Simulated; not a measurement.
## TeMoS (1T monolayer (Janus)): band edges against the vacuum level

How far do hybrids and GW move each band edge of TeMoS (1T monolayer (Janus)) on an absolute scale?

Program: an electronic-structure code. Level of theory: density functionals and G0W0, plane waves, PAW, Coulomb interaction cut off across the vacuum. Results are calculated unless marked as measured.

### Step 1. The starting structure

The cell holds 3 atoms: 1 Mo, 1 S and 1 Te. Its edges and angles: a = 3.321 Å, b = 3.321 Å, c = 30.200 Å, α = 90.0°, β = 90.0°, γ = 120.0°. Vacuum lies along c.

The structure was relaxed with PBE. The runs that relaxed it are not among those shown. Spin-orbit coupling is left out unless a step names it. The Coulomb interaction is cut off across the vacuum.

### Step 2. PBE, 6×6×1 mesh

Levels along a band path, at the cheap level, show where the edges lie and whether the meshes to come will hold them.

This step: DFT, PBE, plane waves, PAW; PAW set soft_1.

input.yaml reads:

```yaml
crystal:
  lattice:
    - [3.3210968775, 0.0, 0.0]
    - [-1.6605484387, 2.8761542643, 0.0]
    - [0.0, 0.0, 30.2]
  atoms:
    - { symbol: Mo, position: [0.0, 0.0, 0.5091389458] }
    - { symbol: S, position: [0.3333333333, 0.6666666667, 0.557704859] }
    - { symbol: Te, position: [0.6666666667, 0.3333333333, 0.442295141] }
  periodic: [true, true, false]
kpoints:
  mp_grid: { grid: [6, 6, 1] }
  band_path:
    path:
      - [0, 0, 0]
      - [0.5, 0, 0]
      - [0.3333333333333, 0.3333333333333, 0]
      - [0, 0, 0]
    npoints: 10
hamiltonian:
  xc: pbe
  pseudopotentials: { kind: paw, paw: { folder: soft_1 } }
scf:
  occupations: { method: fermi_dirac, width: 0.02 }
  n_extra_bands: 5
output:
  eigenvalues: true
  write_density: true
  write_potential: true
  elf: true
  volumetric_format: npy
```

The run is started by

```bash
$ dft run input.yaml --threads 4 --pin off --max-ram 17510MiB --backend cpu --events-out ev --progress --plain --runs-dir out
```

Numbers of over 12 decimals in the logs are rounded to 6 here.

Log:

```text
scf.n_extra_bands = 5 over 18 filled bands (N_el = 36.0): the run solves 23 bands
Engine: dft, aarch64-unknown-linux-gnu
Pseudopotentials: kind: paw
Pseudopotential: Mo, paw, valence charge 14, recommended cutoff 420 eV (normal), soft_1/Mo.paw
Pseudopotential: S, paw, valence charge 6, recommended cutoff 420 eV (normal), soft_1/S.paw
Pseudopotential: Te, paw, valence charge 16, recommended cutoff 420 eV (normal), soft_1/Te.paw
Functional definition: PBE
  parameter kappa = 0.804
  parameter beta = 0.066725
  exchange = pbe_x(kappa = kappa, mu = beta*pi^2/3)
  correlation = pbe_c(beta = beta)
Crystal: 3 atoms, lattice volume = 288.470 Å³
Basis set: ecut = 420 eV, 5741 PW (Γ)
Bands: 23, of which v1, the nominal top of the filled ones, is band 18 counted from 1 (17 counted from 0)
Symmetry: 6 space group operations
Space group: P3m1 (ITA 156), of the structure as read, at distance tolerance 6.6e-5 Å
k-points: 7 of 36 (time reversal used)
Non-local potential: Mo, projectors of the file, l = 0: 3, l = 1: 2, l = 2: 2, l = 3: 1
Non-local potential: S, projectors of the file, l = 0: 2, l = 1: 2, l = 2: 1
Non-local potential: Te, projectors of the file, l = 0: 2, l = 1: 2, l = 2: 2, l = 3: 1
PAW form: soft (Blöchl's): semilocal exchange-correlation on the pseudo side does not see the compensation charge
PAW one-centre angular grid: Mo, 590 points (default); XC on 64 Gauss nodes
PAW one-centre angular grid: S, 110 points (default); XC on 64 Gauss nodes
PAW one-centre angular grid: Te, 590 points (default); XC on 64 Gauss nodes
Initial density: superposition of atomic densities (neutral atoms: chi_scale 0, normalization atom)
Initial wavefunctions: pseudopotential atomic-orbital guess
Functional: x = pbe(κ = 0.804, μ = 0.219515), c = pbe(β = 0.066725)
SCF iter   1: F=—  HF=-12840.384529 eV  |F-HF|=—  |Δ(HF+E_count)|=         —  Δρ=3.11e-2  dr2=5.70e0  ethr=3.10e-3  ⟨swp⟩=17.6  Hψ=1542  notcnv=0
preconditioner: auto → Resta (q_TF=auto, 1.929 Å⁻¹)  ε∞=2.2  [insulator: Δε(μ)=0.283 eV  Ē_g=8.483 eV  σ=0.020 eV  W_gap=1.00  n_scr=18 (ndim 8)  ℏωp=9.3 eV  f_vac=0.746  D(μ)=0.02/eV (n_scr^D=0)  ε∞_Penn≈2.2  vacuum switching on, ρ_ref=5.2e-3 e/Å³]
SCF iter   2: F=—  HF=-12840.272165 eV  |F-HF|=—  |Δ(HF+E_count)|=   1.12e-1  Δρ=2.58e-2  dr2=1.31e1  ethr=3.10e-3  ⟨swp⟩=5.0  Hψ=522  notcnv=0  defer=1  recentre
preconditioner: auto → LDOS  [insulator: Δε(μ)=0.298 eV  Ē_g=7.526 eV  σ=0.020 eV  W_gap=0.65  n_scr=18 (ndim 8)  ℏωp=9.3 eV  f_vac=0.748  D(μ)=2.29/eV (n_scr^D=10)  ε∞_Penn≈2.5  β→1.0]
SCF iter   3: F=—  HF=-12839.448079 eV  |F-HF|=—  |Δ(HF+E_count)|=   8.24e-1  Δρ=1.51e-2  dr2=1.21e0  ethr=3.10e-3  ⟨swp⟩=5.1  Hψ=446  notcnv=0  defer=1
SCF iter   4: F=—  HF=-12839.237670 eV  |F-HF|=—  |Δ(HF+E_count)|=   2.10e-1  Δρ=1.86e-3  dr2=3.70e-2  ethr=3.10e-3  ⟨swp⟩=3.1  Hψ=312  notcnv=0  defer=2
SCF iter   5: F=—  HF=-12839.234098 eV  |F-HF|=—  |Δ(HF+E_count)|=   3.57e-3  Δρ=6.51e-4  dr2=4.57e-3  ethr=1.03e-4  ⟨swp⟩=4.7  Hψ=390  notcnv=0  defer=2
SCF iter   6: F=—  HF=-12839.234062 eV  |F-HF|=—  |Δ(HF+E_count)|=   3.56e-5  Δρ=2.49e-4  dr2=1.63e-4  ethr=1.27e-5  ⟨swp⟩=3.1  Hψ=300  notcnv=0  defer=2
SCF iter   7: F=—  HF=-12839.234116 eV  |F-HF|=—  |Δ(HF+E_count)|=   5.37e-5  Δρ=8.61e-5  dr2=4.62e-5  ethr=4.53e-7  ⟨swp⟩=3.4  Hψ=384  notcnv=0  defer=2
SCF iter   8: F=—  HF=-12839.234103 eV  |F-HF|=—  |Δ(HF+E_count)|=   1.28e-5  Δρ=1.76e-5  dr2=2.50e-6  ethr=1.28e-7  ⟨swp⟩=2.9  Hψ=221  notcnv=0  defer=2
SCF iter   9: F=—  HF=-12839.234103 eV  |F-HF|=—  |Δ(HF+E_count)|=   1.39e-7  Δρ=1.06e-5  dr2=3.92e-7  ethr=6.95e-9  ⟨swp⟩=3.7  Hψ=352  notcnv=0  defer=2
SCF iter  10: F=-12839.234103 eV  HF=-12839.234103 eV  |F-HF|=5.89e-8  |Δ(HF+E_count)|=   2.67e-8  Δρ=3.09e-6  dr2=6.78e-8  ethr=2.78e-10  ⟨swp⟩=9.6  Hψ=610  notcnv=0
SCF 1 converged in 10 iterations: F = -12839.234103 eV  dr2 = 6.78e-8
[...]
NSCF: frozen V_eff on 31 k-points
WARN: The output density's exchange-correlation potential varies sharply where the density is thin. Do not read a vacuum level from v_tot or v_xc, or from such a field of the output density. On a cell that repeats whose density bears no net charge and no dipole along the vacuum's axis use v_es (v_loc + v_h of the components); under efield.dipole_correction with no amplitude use v_es + v_field, which holds any externa [...]
SCF converged after 10 iterations
Free energy (F): -12839.234103 eV
Harris-Foulkes:  -12839.234103 eV  (|F-HF|=5.89e-8)
Internal energy: -12839.234102 eV  (E = F + TS)
E sigma→0 (E₀):  -12839.234103 eV
Entropy (-TS):   -0.000001 eV (-0.000 meV/atom)
Fermi energy:    -4.563187 eV
--- Per-component energies (eV) ---
  E_band       = -973.140840
  E_kinetic    = 699.433600
  E_local      = -75242.612937  (includes V_loc(G=0)·N_el)
  E_nonlocal   = 249.492852
  E_hartree    = 37144.743060
  E_xc         = -387.064689
  E_vxc        = -403.669078  (∫ρ·V_xc dr)
  E_paw        = -8491.707447  (= ΣΔE_a)
  E_vpaw       = -565.239726  (= ΣTr[D̂ρ^β])
  E_aug_tail   = 0.000132  (compensation charges beyond the density's cutoff)
  E_ewald      = 33188.481328
  E_smearing   = -0.000001  (= −TS)
  E_closure    = -0.000000  (closes the sum)
  Σ components = -12839.234103   (vs F -12839.234103, Δ=0.00e0)
--- Band table (eV; the first three rows and the last of 7) ---
  k-point 0: bands = [... 14 lower, -8.0068, -5.3325, -5.3325, -5.1394, -3.4349, -3.4349, -1.4284, -0.8899, ... 1 higher]
  k-point 1: bands = [... 14 lower, -7.3997, -6.5651, -5.6591, -5.3111, -3.9332, -3.2484, -2.2728, -1.3315, ... 1 higher]
  k-point 2: bands = [... 14 lower, -8.0171, -7.5090, -6.0032, -5.5570, -4.1063, -3.5285, -1.7540, -1.4536, ... 1 higher]
  k-point 6: bands = [... 14 lower, -8.3686, -8.1113, -7.9172, -4.7811, -4.1631, -3.9355, -1.8022, -1.4507, ... 1 higher]
```

Wall time 4.2 s (4 threads of Arm Neoverse V1, shared host); peak memory 0.53 GiB.

Numbers from this step:

```
filled bands                    : 18
gap                             : 0.2741 eV
valence top at                  : K
conduction bottom at            : k = (0.267, 0.267, 0.000)
least direct gap                : 0.4300 eV
cell height                     : 30.2 Å
thickness between outer atoms   : 3.485 Å
ionisation potential (top face) : 5.439 eV
electron affinity (top face)    : 5.165 eV
```

The gap is indirect, with the least direct gap 0.16 eV higher.

Table of planar mean of the electrostatic potential energy by height above the sheet's middle:

| height above the sheet's middle (Å) | planar mean of the electrostatic potential energy (eV) |
| --- | --- |
| -8.5 | -0.658 |
| -8.0 | -0.658 |
| -7.5 | -0.658 |
| -7.0 | -0.658 |
| -6.5 | -0.658 |
| -6.0 | -0.659 |
| -5.5 | -0.660 |
| -5.0 | -0.666 |
| -4.5 | -0.689 |
| -4.0 | -0.787 |
| -3.5 | -1.19 |
| -3.0 | -2.88 |
| -2.5 | -9.74 |
| -2.0 | -13.6 |
| -1.5 | -13.7 |
| -1.0 | -11.2 |
| -0.5 | -10.2 |
| 0.0 | -19.3 |
| 0.5 | -20.0 |
| 1.0 | -12.8 |
| 1.5 | -12.8 |
| 2.0 | -11.2 |
| 2.5 | -3.80 |
| 3.0 | -0.250 |
| 3.5 | 0.473 |
| 4.0 | 0.617 |
| 4.5 | 0.649 |
| 5.0 | 0.656 |
| 5.5 | 0.658 |
| 6.0 | 0.658 |
| 6.5 | 0.658 |
| 7.0 | 0.658 |
| 7.5 | 0.658 |
| 8.0 | 0.658 |
| 8.5 | 0.658 |

### Step 3. HSE06, 6×6×1 mesh

HSE06 mixes in a quarter of exact exchange at short range. Exchange couples all pairs of k points, which makes a full band path dear, so levels are read on the mesh and at chosen points.

This step: DFT, HSE06, plane waves, PAW; PAW set soft_1.

input.yaml, the sections that differ from step 2:

```yaml
kpoints:
  mp_grid: { grid: [6, 6, 1] }
  band_path:
    path:
      - [0.0, 0.0, 0.0]
      - [0.5, 0.0, 0.0]
      - [0.3333333333, 0.3333333333, 0.0]
      - [0.2666666667, 0.2666666667, 0.0]
    npoints: 1
hamiltonian:
  xc: hse06
  pseudopotentials: { kind: paw, paw: { folder: soft_1 } }
scf:
  occupations: { method: fixed }
  n_extra_bands: 5
  convergence: { dr2_threshold: 1.0e-10 }
# crystal, output: as in step 2
```

Log:

```text
[...]
davidson cushion auto → on  (no smearing: the cushion is to keep the highest requested band from converging to the state above it; pin scf.eigensolver.cushion to override)
Crystal: 3 atoms, lattice volume = 288.470 Å³
Basis set: ecut = 420 eV, 5741 PW (Γ)
Bands: 23, of which v1, the nominal top of the filled ones, is band 18 counted from 1 (17 counted from 0)
Symmetry: 6 space group operations
[...]
k-points: 7 of 36 (time reversal used)
[...]
iter 1 solved again at ethr=1.53e-2 eV; its pass at ethr=1.00e-1 eV (dr2=5.53e0 eV) is discarded
[...]
SCF iter  10: F=-12839.235057 eV  HF=-12839.235058 eV  |F-HF|=1.82e-6  |Δ(HF+E_count)|=   1.52e-5  Δρ=4.16e-5  dr2=3.68e-6  ethr=3.02e-7  ⟨swp⟩=5.1  Hψ=511  notcnv=0  defer=3
SCF 1 stopped early in 10 iterations: F = -12839.235057 eV  dr2 = 3.68e-6
[...]
NSCF: frozen V_eff on 4 k-points
[...]
hybrid SCF converged: 2 outer / 17 inner (+10 warm-up), last move |dexx| = 2.36e-6 eV, tail = 1.56e-8 eV
Stability not checked: this state was not tested for a lower state beside it, because the functional holds exact exchange (a hybrid, or Hartree-Fock), whose exchange loop this test does not read (fock_operator; see scf.lower_state_search)
Free energy (F): -12845.944600 eV
Frozen-core exchange: fock
[...]
Internal energy: -12845.944600 eV  (E = F + TS)
E sigma→0 (E₀):  -12845.944600 eV
Fermi energy:    -4.942094 eV
[...]
--- Band table (eV; the first three rows and the last of 7) ---
  k-point 0: bands = [... 14 lower, -8.7474, -5.7584, -5.7584, -5.4539, -3.3813, -3.3813, -1.3426, -0.4381, ... 1 higher]
  k-point 1: bands = [... 14 lower, -8.1071, -7.0964, -6.1065, -5.7071, -3.9247, -3.1741, -1.9156, -0.9303, ... 1 higher]
  k-point 2: bands = [... 14 lower, -8.7935, -8.2139, -6.5167, -5.9788, -4.0237, -3.4160, -1.3642, -1.0589, ... 1 higher]
  k-point 6: bands = [... 14 lower, -9.1907, -8.9501, -8.6470, -4.9421, -4.2492, -3.7949, -1.3637, -1.0471, ... 1 higher]
  the weakly bound empty levels are not read free of the cell's end (exact_exchange)
```

The job ended after 71 s (4 threads; peak memory 3.9 GiB).

Numbers from this step:

```
gap                             : 0.3208 eV
valence top at                  : K
conduction bottom at            : k = (0.267, 0.267, 0.000)
least direct gap                : 0.5186 eV
cell height                     : 30.2 Å
thickness between outer atoms   : 3.485 Å
ionisation potential (top face) : 5.674 eV
electron affinity (top face)    : 5.353 eV
exact-exchange fraction         : 0.25
```

The gap stands +0.05 eV against PBE.

### Step 4. PBE0, 6×6×1 mesh

PBE0 differs from HSE06 by long-range exchange, so the pair shows what that tail is worth.

This step: DFT, PBE0, plane waves, PAW; PAW set soft_1.

input.yaml, as its differences from that of step 3:

```diff
@@ -20,3 +20,3 @@
 hamiltonian:
-  xc: hse06
+  xc: pbe0
   pseudopotentials: { kind: paw, paw: { folder: soft_1 } }
@@ -25,8 +25,3 @@
   n_extra_bands: 5
-  convergence: { dr2_threshold: 1.0e-10 }
 output:
   eigenvalues: true
-  write_density: true
-  write_potential: true
-  elf: true
-  volumetric_format: npy
```

Log:

```text
[...]
Crystal: 3 atoms, lattice volume = 288.470 Å³
Basis set: ecut = 420 eV, 5741 PW (Γ)
Bands: 23, of which v1, the nominal top of the filled ones, is band 18 counted from 1 (17 counted from 0)
Symmetry: 6 space group operations
[...]
k-points: 7 of 36 (time reversal used)
[...]
k-point 0: bands = [... 14 lower, -9.1352, -6.0986, -6.0986, -5.7718, -3.0750, -3.0750, -1.1051, -0.0925, ... 1 higher]
  k-point 1: bands = [... 14 lower, -8.4959, -7.4493, -6.4454, -6.0396, -3.6257, -2.8475, -1.5555, -0.5513, ... 1 higher]
  k-point 2: bands = [... 14 lower, -9.1800, -8.5976, -6.8909, -6.3089, -3.6883, -3.0758, -0.9900, -0.6815, ... 1 higher]
  k-point 6: bands = [... 14 lower, -9.5809, -9.3409, -9.0337, -5.1509, -4.0038, -3.4730, -0.9809, -0.6665, ... 1 higher]
  the weakly bound empty levels are not read free of the cell's end (exact_exchange)
[key lines of the parts left out:]
Free energy (F): -12844.838789 eV
Fermi energy:    -5.150908 eV
```

Elapsed: 68 s, on 4 threads; peak memory 4 GiB; 4.2 min of CPU time.

This step gave:

| Quantity | Value |
| --- | --- |
| gap | 0.6146 eV |
| valence top at | K |
| conduction bottom at | k = (0.267, 0.267, 0.000) |
| least direct gap | 0.7133 eV |
| ionisation potential (top face) | 5.900 eV |
| electron affinity (top face) | 5.285 eV |

The gap stands +0.34 eV against PBE.

(Part 1 of 2 ends here.)

[Paths, hosts, dates, memory and timing lines, banners, echoed tables and standing remarks are left out of the program output.]

[Logs are printed without paths, hosts, clocks, repeated set-up lines and the standing remarks that a program may print on its own settings, such as how far it seeks lower states.]

[Runs of the session that timed out or met a known fault of the program may be left out.]

[Cells called generated may have been cut or substituted from an entry of the Crystallography Open Database or the Materials Project.]

[Hosts, paths, dates, database ids (printed as entryN), source tags and the programs' standing remarks are cut or masked in the printed files.]
